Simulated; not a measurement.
# Transmission past a defect: (2,2) C nanotube, divacancy of C and C

Aim: how much does this defect scatter, and at which energies?

Program: an electronic-structure code. Level of theory: DFT PBE, plane waves, PAW; relaxation of a wire's period, in the first sound run; inputs show where later runs differ. Results are calculated unless marked as measured.

**1. Starting point**

The cell holds 8 atoms: 8 C. Its edges and angles: a = 9.512 Å, b = 9.512 Å, c = 2.460 Å, α = 90.0°, β = 90.0°, γ = 90.0°. Vacuum lies along a and b. The structure's axis is c.

**2. Relaxing the period**

Band widths follow the bond lengths, so the wire is relaxed first. The atoms and the third cell vector are free; the box across stays fixed as vacuum. A Fermi-Dirac smearing is set since the result may be a metal. The pressure printed is a third of the stress's trace over the whole box, vacuum included; only the stress along the axis is relaxed.

input.yaml

```yaml
crystal:
  lattice:
    - [9.512, 0.0, 0.0]
    - [0.0, 9.512, 0.0]
    - [0.0, 0.0, 2.4595121467]
  atoms:
    - { symbol: C, position: [0.571278403, 0.623457807, 0.0] }
    - { symbol: C, position: [0.642556795, 0.500000012, 0.0] }
    - { symbol: C, position: [0.376542217, 0.571278403, 0.5] }
    - { symbol: C, position: [0.500000012, 0.642556795, 0.5] }
    - { symbol: C, position: [0.500000012, 0.35744323, 0.5] }
    - { symbol: C, position: [0.623457807, 0.428721621, 0.5] }
    - { symbol: C, position: [0.35744323, 0.500000012, 0.0] }
    - { symbol: C, position: [0.428721621, 0.376542217, 0.0] }
kpoints:
  mp_grid: { grid: [1, 1, 33] }
scf:
  occupations: { method: fermi_dirac, width: 0.05 }
hamiltonian:
  xc: pbe
relax:
  cell: { fix: [a, b, alpha, beta, gamma] }
  max_steps: 60
```

Run with:

```bash
dft run input.yaml --threads 8 --pin off --max-ram 16384MiB --backend cpu --events-out ev --progress --plain --runs-dir out
```

Numbers of over 12 decimals in the logs are rounded to 6 here.

Output:

```text
Engine: dft, aarch64-unknown-linux-gnu
Pseudopotentials: kind: paw
Pseudopotential: C, paw, valence charge 4, recommended cutoff 420 eV (normal), C.paw
Functional definition: PBE
  parameter kappa = 0.804
  parameter beta = 0.066725
  exchange = pbe_x(kappa = kappa, mu = beta*pi^2/3)
  correlation = pbe_c(beta = beta)
Crystal: 8 atoms, lattice volume = 222.532 Å³
Basis set: ecut = 420 eV, 4313 PW (Γ), exchange–correlation on 128×128×36 points (8 copies of the dense FFT grid, shifted against one another)
Bands: 24, of which v1, the nominal top of the filled ones, is band 16 counted from 1 (15 counted from 0)
Symmetry: 8 space group operations
Space group: P42/m (ITA 84), of the structure as read, at distance tolerance 6.1e-5 Å
k-points: 17 of 33
Non-local potential: C, projectors of the file, l = 0: 2, l = 1: 2, l = 2: 1
PAW form: soft (Blöchl's): semilocal exchange-correlation on the pseudo side does not see the compensation charge
PAW one-centre angular grid: C, 110 points (default); XC on 64 Gauss nodes
Initial density: superposition of atomic densities (neutral atoms: chi_scale 0, normalization atom), corrected by the library's trained network
Initial wavefunctions: pseudopotential atomic-orbital guess
Functional: x = pbe(κ = 0.804, μ = 0.219515), c = pbe(β = 0.066725)
SCF iter   1: F=—  HF=-1997.910842 eV  |F-HF|=—  |Δ(HF+E_count)|=         —  Δρ=7.48e-3  dr2=6.67e-2  ethr=1.77e-3  ⟨swp⟩=8.4  Hψ=2596  notcnv=0  defer=2
preconditioner: auto → LDOS  [metal: Δε(μ)=0.048 eV  Ē_g=13.894 eV  σ=0.050 eV  W_gap=0.23  n_scr=24 (ndim 8)  ℏωp=14.1 eV  f_vac=0.648  D(μ)=4.13/eV (n_scr^D=20)  β→1.0]
SCF iter   2: F=—  HF=-1997.931699 eV  |F-HF|=—  |Δ(HF+E_count)|=   2.09e-2  Δρ=1.84e-3  dr2=6.65e-3  ethr=2.08e-4  ⟨swp⟩=3.9  Hψ=984  notcnv=0  defer=43
SCF iter   3: F=—  HF=-1997.931916 eV  |F-HF|=—  |Δ(HF+E_count)|=   2.17e-4  Δρ=9.83e-4  dr2=4.31e-3  ethr=2.08e-5  ⟨swp⟩=2.3  Hψ=732  notcnv=0  defer=43
SCF iter   4: F=—  HF=-1997.931031 eV  |F-HF|=—  |Δ(HF+E_count)|=   8.85e-4  Δρ=3.49e-4  dr2=3.02e-4  ethr=1.35e-5  ⟨swp⟩=2.2  Hψ=597  notcnv=0  defer=43
SCF iter   5: F=—  HF=-1997.931024 eV  |F-HF|=—  |Δ(HF+E_count)|=   6.82e-6  Δρ=1.18e-4  dr2=5.83e-5  ethr=9.45e-7  ⟨swp⟩=2.5  Hψ=656  notcnv=0  defer=43
SCF iter   6: F=—  HF=-1997.931209 eV  |F-HF|=—  |Δ(HF+E_count)|=   1.85e-4  Δρ=2.31e-5  dr2=2.00e-6  ethr=1.82e-7  ⟨swp⟩=2.4  Hψ=642  notcnv=0  defer=43
SCF iter   7: F=-1997.931209 eV  HF=-1997.931209 eV  |F-HF|=3.82e-8  |Δ(HF+E_count)|=   1.36e-7  Δρ=3.46e-6  dr2=4.25e-8  ethr=3.13e-10  ⟨swp⟩=4.0  Hψ=1907  notcnv=0
SCF 1 converged in 7 iterations: F = -1997.931209 eV  dr2 = 4.25e-8
  greatest PAW one-centre occupation: 0.686 electrons in one spin orbital (limit 2), on the C atom at site 6 (counted from 0), in its partial waves of l = 0
relax step   1: F+E_penalty+E_count = -1997.93120887 eV  Δ(F+E_penalty+E_count) = +0.000e0 eV  max|allowed force component| = 2.184e0 eV/Å  Δτ_max = 0.0000 Å  P = +11.259 GPa  Ω = 222.532 Å³  fix = [a, b, alpha, beta, gamma]  reactions: a +8.410, b +8.410 GPa  (7 SCF iters, dr2 threshold 1.00e-7 eV, accepted)
Crystal: 8 atoms, lattice volume = 228.277 Å³
Basis set: ecut = 420 eV, 4441 PW (Γ), exchange–correlation on 128×128×36 points (8 copies of the dense FFT grid, shifted against one another)
Initial density: handed on by an earlier stage of this run
Initial wavefunctions: those handed on with the density
iter 1 solved again at ethr=1.44e-3 eV; its pass at ethr=3.10e-3 eV (dr2=4.61e-1 eV) is discarded
SCF iter   1: F=—  HF=-1998.874471 eV  |F-HF|=—  |Δ(HF+E_count)|=         —  Δρ=1.24e-2  dr2=4.40e-1  ethr=1.44e-3  ⟨swp⟩=1.2  Hψ=2217  notcnv=0
preconditioner: auto → LDOS  [metal: Δε(μ)=0.015 eV  Ē_g=13.067 eV  σ=0.050 eV  W_gap=0.07  n_scr=24 (ndim 8)  ℏωp=13.9 eV  f_vac=0.646  D(μ)=3.65/eV (n_scr^D=20)  β→1.0]
SCF iter   2: F=—  HF=-1998.802493 eV  |F-HF|=—  |Δ(HF+E_count)|=   7.20e-2  Δρ=8.65e-3  dr2=1.99e-1  ethr=1.38e-3  ⟨swp⟩=2.9  Hψ=801  notcnv=0
SCF iter   3: F=—  HF=-1998.761347 eV  |F-HF|=—  |Δ(HF+E_count)|=   4.11e-2  Δρ=1.80e-3  dr2=1.38e-2  ethr=6.22e-4  ⟨swp⟩=2.5  Hψ=791  notcnv=0  defer=24
SCF iter   4: F=—  HF=-1998.759846 eV  |F-HF|=—  |Δ(HF+E_count)|=   1.50e-3  Δρ=4.96e-4  dr2=1.28e-3  ethr=4.31e-5  ⟨swp⟩=2.1  Hψ=704  notcnv=0  defer=24
SCF iter   5: F=—  HF=-1998.759586 eV  |F-HF|=—  |Δ(HF+E_count)|=   2.60e-4  Δρ=1.01e-4  dr2=5.00e-5  ethr=4.00e-6  ⟨swp⟩=2.2  Hψ=741  notcnv=0  defer=24
SCF iter   6: F=—  HF=-1998.759751 eV  |F-HF|=—  |Δ(HF+E_count)|=   1.65e-4  Δρ=2.24e-5  dr2=1.73e-6  ethr=1.56e-7  ⟨swp⟩=2.2  Hψ=663  notcnv=0  defer=24
SCF iter   7: F=-1998.759752 eV  HF=-1998.759751 eV  |F-HF|=1.27e-7  |Δ(HF+E_count)|=   5.45e-7  Δρ=4.95e-6  dr2=2.55e-8  ethr=2.50e-9  ⟨swp⟩=5.0  Hψ=1521  notcnv=0
SCF 2 converged in 7 iterations: F = -1998.759752 eV  dr2 = 2.55e-8
  greatest PAW one-centre occupation: 0.670 electrons in one spin orbital (limit 2), on the C atom at site 7 (counted from 0), in its partial waves of l = 0
relax step   2: F+E_penalty+E_count = -1998.75975153 eV  Δ(F+E_penalty+E_count) = -8.285e-1 eV  max|allowed force component| = 8.440e-1 eV/Å  Δτ_max = 0.0356 Å  P = +4.146 GPa  Ω = 228.277 Å³  energy of the carried Pulay correction = -5.774e-3 eV  fix = [a, b, alpha, beta, gamma]  reactions: a +2.988, b +2.988 GPa  (7 SCF iters, dr2 threshold 8.00e-7 eV, accepted)
Crystal: 8 atoms, lattice volume = 231.638 Å³
Basis set: ecut = 420 eV, 4537 PW (Γ), exchange–correlation on 128×128×36 points (8 copies of the dense FFT grid, shifted against one another)
iter 1 solved again at ethr=3.68e-4 eV; its pass at ethr=3.10e-3 eV (dr2=1.18e-1 eV) is discarded
SCF iter   1: F=—  HF=-1998.949224 eV  |F-HF|=—  |Δ(HF+E_count)|=         —  Δρ=6.41e-3  dr2=1.14e-1  ethr=3.68e-4  ⟨swp⟩=1.8  Hψ=2060  notcnv=0
preconditioner: auto → LDOS  [metal: Δε(μ)=0.026 eV  Ē_g=12.954 eV  σ=0.050 eV  W_gap=0.13  n_scr=24 (ndim 8)  ℏωp=13.8 eV  f_vac=0.642  D(μ)=4.26/eV (n_scr^D=20)  β→1.0]
SCF iter   2: F=—  HF=-1998.931478 eV  |F-HF|=—  |Δ(HF+E_count)|=   1.77e-2  Δρ=4.67e-3  dr2=5.98e-2  ethr=3.55e-4  ⟨swp⟩=3.2  Hψ=838  notcnv=0
SCF iter   3: F=—  HF=-1998.919719 eV  |F-HF|=—  |Δ(HF+E_count)|=   1.18e-2  Δρ=9.62e-4  dr2=3.87e-3  ethr=1.87e-4  ⟨swp⟩=2.3  Hψ=740  notcnv=0
SCF iter   4: F=—  HF=-1998.919313 eV  |F-HF|=—  |Δ(HF+E_count)|=   4.05e-4  Δρ=2.79e-4  dr2=3.76e-4  ethr=1.21e-5  ⟨swp⟩=2.1  Hψ=759  notcnv=0
SCF iter   5: F=—  HF=-1998.919458 eV  |F-HF|=—  |Δ(HF+E_count)|=   1.45e-4  Δρ=5.96e-5  dr2=2.05e-5  ethr=1.18e-6  ⟨swp⟩=2.2  Hψ=816  notcnv=0  defer=1
[...]
relax step  29: F+E_penalty+E_count = -1998.93764846 eV  Δ(F+E_penalty+E_count) = +4.028e-4 eV  max|allowed force component| = 6.191e-2 eV/Å  Δτ_max = 0.0734 Å  P = -0.284 GPa  Ω = 233.449 Å³  energy of the carried Pulay correction = -1.085e-2 eV  fix = [a, b, alpha, beta, gamma]  (9 SCF iters, rejected (line search))
relax step  30: F+E_penalty+E_count = -1998.93824572 eV  Δ(F+E_penalty+E_count) = -1.945e-4 eV  max|allowed force component| = 1.010e-2 eV/Å  Δτ_max = 0.0306 Å  P = -0.001 GPa  Ω = 233.315 Å³  energy of the carried Pulay correction = -1.072e-2 eV  fix = [a, b, alpha, beta, gamma]  reactions: a -0.030, b -0.030 GPa  (9 SCF iters, accepted)
relax step  31: F+E_penalty+E_count = -1998.93823144 eV  Δ(F+E_penalty+E_count) = +1.428e-5 eV  max|allowed force component| = 2.691e-2 eV/Å  Δτ_max = 0.0365 Å  P = -0.140 GPa  Ω = 233.402 Å³  energy of the carried Pulay correction = -1.080e-2 eV  fix = [a, b, alpha, beta, gamma]  reactions: a -0.156, b -0.156 GPa  (8 SCF iters, dr2 threshold 7.86e-9 eV, accepted)
relax step  32: F+E_penalty+E_count = -1998.93842139 eV  Δ(F+E_penalty+E_count) = -1.899e-4 eV  max|allowed force component| = 1.163e-2 eV/Å  Δτ_max = 0.0031 Å  P = -0.059 GPa  Ω = 233.319 Å³  energy of the carried Pulay correction = -1.072e-2 eV  fix = [a, b, alpha, beta, gamma]  reactions: a -0.089, b -0.089 GPa  (6 SCF iters, dr2 threshold 4.52e-8 eV, accepted)
relax step  33: F+E_penalty+E_count = -1998.93840624 eV  Δ(F+E_penalty+E_count) = +1.514e-5 eV  max|allowed force component| = 1.409e-3 eV/Å  Δτ_max = 0.0046 Å  P = -0.043 GPa  Ω = 233.365 Å³  energy of the carried Pulay correction = -1.077e-2 eV  fix = [a, b, alpha, beta, gamma]  reactions: a -0.062, b -0.062 GPa  (6 SCF iters, dr2 threshold 8.45e-9 eV, accepted)
relax step  34: F+E_penalty+E_count = -1998.95610593 eV  Δ(F+E_penalty+E_count) = -1.770e-2 eV  max|allowed force component| = 7.126e-3 eV/Å  Δτ_max = 0.0000 Å  P = +0.076 GPa  Ω = 233.365 Å³  fix = [a, b, alpha, beta, gamma]  reactions: a +0.009, b +0.009 GPa  stress off target by 2.12e-1 GPa on what of the cell is left free  SCF on the basis re-selected at this cell (its energy is not comparable with the rows above)  (6 SCF iters)
relax step  35: F+E_penalty+E_count = -1998.95598616 eV  Δ(F+E_penalty+E_count) = +1.198e-4 eV  max|allowed force component| = 2.069e-2 eV/Å  Δτ_max = 0.0491 Å  P = -0.088 GPa  Ω = 233.666 Å³  energy of the carried Pulay correction = -3.355e-4 eV  fix = [a, b, alpha, beta, gamma]  reactions: a -0.090, b -0.090 GPa  (7 SCF iters, dr2 threshold 1.12e-7 eV, accepted)
relax step  36: F+E_penalty+E_count = -1998.95594704 eV  Δ(F+E_penalty+E_count) = +3.912e-5 eV  max|allowed force component| = 1.169e-2 eV/Å  Δτ_max = 0.0285 Å  P = +0.015 GPa  Ω = 233.709 Å³  energy of the carried Pulay correction = -3.834e-4 eV  fix = [a, b, alpha, beta, gamma]  reactions: a +0.031, b +0.031 GPa  (7 SCF iters, dr2 threshold 2.67e-8 eV, accepted)
relax step  37: F+E_penalty+E_count = -1998.95607064 eV  Δ(F+E_penalty+E_count) = -1.236e-4 eV  max|allowed force component| = 3.636e-3 eV/Å  Δτ_max = 0.0131 Å  P = -0.005 GPa  Ω = 233.647 Å³  energy of the carried Pulay correction = -3.140e-4 eV  fix = [a, b, alpha, beta, gamma]  reactions: a -0.007, b -0.007 GPa  (7 SCF iters, dr2 threshold 8.54e-9 eV, accepted)
iter 1 solved again at ethr=1.23e-7 eV; its pass at ethr=3.10e-3 eV (dr2=3.95e-5 eV) is discarded
SCF iter   1: F=—  HF=-1998.956084 eV  |F-HF|=—  |Δ(HF+E_count)|=         —  Δρ=4.55e-6  dr2=6.97e-9  ethr=1.23e-7  ⟨swp⟩=4.2  Hψ=3843  notcnv=0
eigensolver tolerance schedule: the retry pair's looser diagonalisation over-reported the residual by 5665.82 of it (diagonalisation noise at 0.29 of the residual, at the tolerance the schedule requests for it); recorded, not acted on — ethr = c·dr2/N_el stays at c = 1.0e-1
preconditioner: auto → LDOS  [metal: Δε(μ)=0.027 eV  Ē_g=13.026 eV  σ=0.050 eV  W_gap=0.13  n_scr=24 (ndim 8)  ℏωp=13.7 eV  f_vac=0.641  D(μ)=3.46/eV (n_scr^D=20)  β→1.0]
SCF iter   2: F=—  HF=-1998.956286 eV  |F-HF|=—  |Δ(HF+E_count)|=   2.02e-4  Δρ=1.10e-6  dr2=1.33e-9  ethr=2.18e-11  ⟨swp⟩=3.6  Hψ=1004  notcnv=0
SCF iter   3: F=—  HF=-1998.956286 eV  |F-HF|=—  |Δ(HF+E_count)|=   1.54e-9  Δρ=3.51e-7  dr2=1.42e-10  ethr=4.17e-12  ⟨swp⟩=2.1  Hψ=682  notcnv=0
SCF iter   4: F=-1998.956286 eV  HF=-1998.956286 eV  |F-HF|=3.21e-11  |Δ(HF+E_count)|=  5.48e-10  Δρ=1.60e-7  dr2=7.61e-11  ethr=1.00e-12  ⟨swp⟩=5.0  Hψ=1485  notcnv=0
SCF 38 converged in 4 iterations: F = -1998.956286 eV  dr2 = 7.61e-11
relax step  38: F+E_penalty+E_count = -1998.95628565 eV  Δ(F+E_penalty+E_count) = -2.150e-4 eV  max|allowed force component| = 3.612e-3 eV/Å  Δτ_max = 0.0000 Å  P = -0.005 GPa  Ω = 233.647 Å³  fix = [a, b, alpha, beta, gamma]  reactions: a -0.008, b -0.008 GPa  stress off target by 2.99e-4 GPa on what of the cell is left free  SCF on the basis re-selected at this cell (its energy is not comparable with the rows above)  (4 SCF iters)
basis re-selected at this cell: Δ(F+E_penalty+E_count) = -2.150e-4 eV, ΔP = +0.000 GPa vs the last step (what re-selecting the basis moved, of the pressure what is left beyond the Pulay correction that the steps carried, after the strain that the cell walked since its last selection, with what the two solves' SCF thresholds leave and, on support functions, any second-order correction that the steps lacked; it is no m [...]
SCF converged after 4 iterations
Free energy (F): -1998.956286 eV
Harris-Foulkes:  -1998.956286 eV  (|F-HF|=3.21e-11)
Internal energy: -1998.929612 eV  (E = F + TS)
E sigma→0 (E₀):  -1998.942949 eV
Entropy (-TS):   -0.026674 eV (-3.334 meV/atom)
Fermi energy:    -0.938375 eV
--- Per-component energies (eV) ---
  E_band       = -319.327797
  E_kinetic    = 720.549902
  E_local      = -6283.096190  (includes V_loc(G=0)·N_el)
  E_nonlocal   = 216.835891
  E_hartree    = 2775.002820
  E_xc         = -380.327771
  E_vxc        = -470.708727  (∫ρ·V_xc dr)
  E_paw        = -793.539364  (= ΣΔE_a)
  E_vpaw       = -52.914028  (= ΣTr[D̂ρ^β])
  E_aug_tail   = 0.000062  (compensation charges beyond the density's cutoff)
  E_ewald      = 1745.645038
  E_smearing   = -0.026674  (= −TS)
  E_closure    = 0.000000  (closes the sum)
  Σ components = -1998.956286   (vs F -1998.956286, Δ=0.00e0)
--- Forces (eV/Å), atoms counted from 1 ---
  atom   1  C      0.00087481     0.00108152     0.00000000
  atom   2  C     -0.00361247     0.00065358     0.00000000
  atom   3  C     -0.00108152     0.00087481     0.00000000
  atom   4  C     -0.00065358    -0.00361247     0.00000000
  atom   5  C      0.00065358     0.00361247     0.00000000
  atom   6  C      0.00108152    -0.00087481     0.00000000
  atom   7  C      0.00361247    -0.00065358     0.00000000
  atom   8  C     -0.00087481    -0.00108152     0.00000000
  max |Σ_I F_I| component: 2.17e-19 eV/Å
--- Stress (GPa, compression-positive) ---
       -0.007841      -0.000000       0.000000
        0.000000      -0.007841       0.000000
        0.000000       0.000000      -0.000299
  P = ⅓ Tr σ = -0.0053 GPa (-0.053 kbar)
--- Relaxed structure (36 steps of the walk, 30 accepted, 2 SCFs on fresh bases) ---
  F+E_penalty+E_count = -1998.95628565 eV   max|allowed force component| = 3.612e-3 eV/Å   (the final SCF, on the basis selected at the relaxed cell)
  cell:  # Å, volume = 233.6468 Å³
    - [9.512, 0, 0.0]
    - [0, 9.512, 0.0]
    - [0.0, 0.0, 2.582356]
  atoms:
    - { symbol: C, position: [0.623207, 0.582077, 0.0] }
    - { symbol: C, position: [0.634051, 0.436873, 0.0] }
    - { symbol: C, position: [0.417923, 0.623207, 0.5] }
    - { symbol: C, position: [0.563127, 0.634051, 0.5] }
    - { symbol: C, position: [0.436873, 0.365949, 0.5] }
    - { symbol: C, position: [0.582077, 0.376793, 0.5] }
    - { symbol: C, position: [0.365949, 0.563127, 0.0] }
    - { symbol: C, position: [0.376793, 0.417923, 0.0] }
```

It took 23 s on 8 threads of Arm Neoverse V2, shared host; peak memory 0.66 GiB; 2.7 min of CPU time.

The steps of the relaxation (22 of 38):

| step | energy less that of the first step (eV) | largest force component (eV/Å) | pressure (GPa) | volume (Å³) |
| --- | --- | --- | --- | --- |
| 1 | 0.0000 | 2.1842 | 11.26 | 222.53 |
| 3 | -0.9882 | 0.2639 | 0.54 | 231.64 |
| 5 | -0.9963 | 0.0970 | -0.10 | 234.06 |
| 6 | -0.9991 | 0.0163 | -0.04 | 233.39 |
| 8 | -1.0000 | 0.0105 | -0.03 | 233.34 |
| 10 | -1.0008 | 0.0352 | 0.09 | 233.18 |
| 12 | -1.0014 | 0.0137 | -0.03 | 233.44 |
| 13 | -1.0021 | 0.0408 | -0.18 | 233.45 |
| 15 | -1.0030 | 0.0357 | -0.14 | 233.33 |
| 17 | -1.0045 | 0.0459 | -0.18 | 233.32 |
| 19 | -1.0052 | 0.0396 | 0.03 | 233.40 |
| 20 | -1.0057 | 0.0581 | -0.26 | 233.34 |
| 22 | -1.0062 | 0.0125 | -0.06 | 233.35 |
| 24 | -0.9949 | 0.3431 | 0.77 | 232.59 |
| 26 | -1.0066 | 0.0138 | -0.05 | 233.33 |
| 27 | -1.0063 | 0.0685 | -0.28 | 233.31 |
| 29 | -1.0064 | 0.0619 | -0.28 | 233.45 |
| 31 | -1.0070 | 0.0269 | -0.14 | 233.40 |
| 33 | -1.0072 | 0.0014 | -0.04 | 233.37 |
| 34* | -1.0249 | 0.0071 | 0.08 | 233.37 |
| 36 | -1.0247 | 0.0117 | 0.01 | 233.71 |
| 38* | -1.0251 | 0.0036 | -0.01 | 233.65 |

Relaxation steps marked * repeat the geometry before them on a plane-wave basis chosen anew for their cell, so energy and pressure can jump there. Other such steps can lie between the rows shown. Relaxation steps 9, 11, 23, 24, 27, 29 were tried and not accepted.

Forces are held to the 8 operations that the run works with; a distortion that breaks them can't arise in this run.

| cell as run | before | after | change |
| --- | --- | --- | --- |
| c (Å) | 2.460 | 2.582 | +5.0 % |

The atoms that moved most (Å, along periodic axes as changes of fractional coordinates times the final cell, across vacuum about the mean position):

| atom | dx | dy | dz | length |
| --- | --- | --- | --- | --- |
| C3 | 0.394 | 0.494 | 0.000 | 0.632 |
| C1 | 0.494 | -0.394 | 0.000 | 0.632 |
| C8 | -0.494 | 0.394 | 0.000 | 0.632 |
| C6 | -0.394 | -0.494 | 0.000 | 0.632 |
| C4 | 0.600 | -0.081 | 0.000 | 0.606 |
| C7 | 0.081 | 0.600 | 0.000 | 0.606 |
| C2 | -0.081 | -0.600 | 0.000 | 0.606 |
| C5 | -0.600 | 0.081 | 0.000 | 0.606 |

Numbers from this step:

| Property | Result |
| --- | --- |
| energy at zero smearing | -1998.9429 eV |
| cell length along the wire | 2.582 Å |

The cell's length comes to 2.582 Å with spin left out.

(Part 1 of 5 ends here.)

[Logs are printed without paths, hosts, clocks, repeated set-up lines and the standing remarks that a program may print on its own settings, such as how far it seeks lower states.]

[Hosts, paths, dates, database ids (printed as entryN), source tags and the programs' standing remarks are cut or masked in the printed files.]
